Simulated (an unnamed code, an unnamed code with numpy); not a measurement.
## Zn2SeS ([001] superlattice of 4 + 4 monolayers, cell built by hand): Seebeck coefficient, 900 K against p-type doping, fitted and tested on a withheld row

The structure was built from a prototype and need not be the compound's stable phase.

System: Zn2SeS ([001] superlattice of 4 + 4 monolayers, cell built by hand), 8 Zn, 4 Se and 4 S in the cell, space group P-4m2. Cell as run: a = 3.913, b = 3.913, c = 22.069 Å, angles 90.0, 90.0, 90.0°, 16 atoms. From the study “Carriers in Zn2SeS ([001] superlattice of 4 + 4 monolayers, cell built by hand)”.

Method: DFT r2SCAN, scalar-relativistic, plane waves, PAW; PAW set soft_1 (unnamed code). Settings shared by all rows: cutoff 500 eV. Semilocal functionals usually give gaps that are too small, and light masses that are too light along with them. Spin–orbit coupling is left out, which can shift and split bands of the heavier elements. The cell was built by hand with ideal stacking and relaxed free-standing, without a substrate.

Boltzmann transport in rigid bands with a constant relaxation time, without phonon drag. Mean of the diagonal.

The table, with one value held back:

| p-type doping (cm⁻³) | Seebeck coefficient, 900 K (μV/K) |
| --- | --- |
| 1.000e17 | 893.0 |
| 1.000e18 | 694.6 |
| 3.000e18 | 600.0 |
| 1.000e19 | ? |
| 3.000e19 | 402.0 |
| 1.000e20 | 299.2 |
| 3.000e20 | 206.9 |
| 1.000e21 | 116.7 |

Q: Choose a law, fit it, and give the withheld Seebeck coefficient, 900 K (p-type doping = 1.000e19 cm⁻³).

**Law.** For a non-degenerate semiconductor the Seebeck coefficient moves by (k/e) ln 10 = 198 μV/K for each decade of carriers, a straight line in log10 n. Only rows with |S| over 200 μV/K (a picked bound, near the onset of degeneracy) and past any maximum of |S| are used. In symbols, S = c0 + c1 log10 n, with Seebeck coefficient, 900 K in μV/K.

**Fit.** Least squares on 6 rows: the means are 18.9052 for log10 n and 515.95 for the value; the sums about the means are Sxx = 8.62863 and Sxy = -1704.28. So c1 = Sxy/Sxx = -197.515 and c0 = 515.95 − c1 × 18.9052 = 4250.

| p-type doping (cm⁻³) | log10 n | computed | fit | computed − fit |
| --- | --- | --- | --- | --- |
| 1.000e17 | 17 | 893.0 | 892.25 | 0.75 |
| 1.000e18 | 18 | 694.6 | 694.73 | -0.13 |
| 3.000e18 | 18.477 | 600.0 | 600.52 | -0.52 |
| 3.000e19 | 19.477 | 402.0 | 403.00 | -1.00 |
| 1.000e20 | 20 | 299.2 | 299.70 | -0.50 |
| 3.000e20 | 20.477 | 206.9 | 205.49 | 1.41 |

The slope is -198 μV/K a decade, 100 % of the non-degenerate 198.

**Prediction.** At p-type doping = 1.000e19 cm⁻³, log10 n = 19, so the law predicts 497.22 μV/K. The computed value is 496.3 μV/K, 0.92 below the prediction (0.2 % of it). The row lies between fitted rows, so this is an interpolation. The miss is about equal to the rms residual of the fit, 0.83.

Wall times in the study that this comes from, which may hold more runs than are used here (unnamed code, r2SCAN, Zn2SeS, 16 atoms, k-mesh 6×6×1, cutoff 500 eV), all on 4 threads of Intel Xeon at 2.50GHz (Skylake/Cascade Lake), shared host:

| run | dense mesh | runs | wall time |
| --- | --- | --- | --- |
| SCF | – | 1 | 91 s |
| cell relaxation | – | 3 | 2.5 to 6.2 min each |
| SCF, dense-mesh levels and bands, from a saved state | 10×10×2 | 1 | 4.5 min |
| SCF and states at listed k-points, from a saved state | – | 1 | 6.5 min |

Each time is that of one step. Some steps read the files of earlier runs, which need not all be listed here.

[Hosts, paths, dates, database ids (printed as entryN), source tags and the programs' standing remarks are cut or masked in the printed files.]
